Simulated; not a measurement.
**Simulated STM of Al(100)-(2x1) missing row**

The cell holds 7 atoms: 7 Al. Its edges and angles: a = 5.728 Å, b = 2.864 Å, c = 23.075 Å, α = 90.0°, β = 90.0°, γ = 90.0°. Vacuum lies along c.

```xyz
7
Lattice="5.7276 0.0000 0.0000 0.0000 2.8638 0.0000 0.0000 0.0000 23.0750" Properties=species:S:1:pos:R:3
Al    1.4319    1.4319    8.5000
Al    4.2957    1.4319    8.5000
Al    0.0000    0.0000   10.5250
Al    2.8638    0.0000   10.5250
Al    1.4775    1.4319   12.6286
Al    4.2501    1.4319   12.6286
Al    0.0000    0.0000   14.5502
```

```
method                                                                : plane-wave DFT, PBE, built-in PAW; Tersoff-Hamann images (and 1 further level or step)
program                                                               : unnamed code
settings of one run                                                   : cutoff 420 eV, 10×20×1 k-mesh, smearing width 0.05 eV, surface Al(100)-(2x1) missing row, biases (-0.3, -1, -2, 0.3, 1, 2) V, heights (3.5) Å
cost                                                                  : 4 runs, 1.9 min in all on 2 threads of Arm Neoverse N1, shared host (the runs of this entry)
notes                                                                 : The program’s warnings: xc potential rough in thin density. The in-plane cell was held at the value typed in, not relaxed.
work function                                                         : 4.37 eV
filled states, sample bias -0.3 V, setpoint the mean density at 3.5 Å : corrugation 0.89 Å, highest over Al
filled states, sample bias -1 V, setpoint the mean density at 3.5 Å   : corrugation 1.1 Å, highest over Al
filled states, sample bias -2 V, setpoint the mean density at 3.5 Å   : corrugation 1.1 Å, highest over Al
empty states, sample bias +0.3 V, setpoint the mean density at 3.5 Å  : corrugation 1.00 Å, highest over Al
empty states, sample bias +1 V, setpoint the mean density at 3.5 Å    : corrugation 0.86 Å, highest over Al
empty states, sample bias +2 V, setpoint the mean density at 3.5 Å    : corrugation 0.67 Å, highest over Al
```

The bright spots lie over Al in the filled states and over Al in the empty states, with corrugations from 0.67 to 1.1 Å. Between 3 and 5 Å the density falls as exp(−2κz) with κ from 1.06 to 1.19 Å⁻¹, so the current drops by a factor of 8.3 to 11 per ångström.

[Logs are printed without paths, hosts, clocks, repeated set-up lines and the standing remarks that a program may print on its own settings, such as how far it seeks lower states.]

[Hosts, paths, dates, database ids (printed as entryN), source tags and the programs' standing remarks are cut or masked in the printed files.]
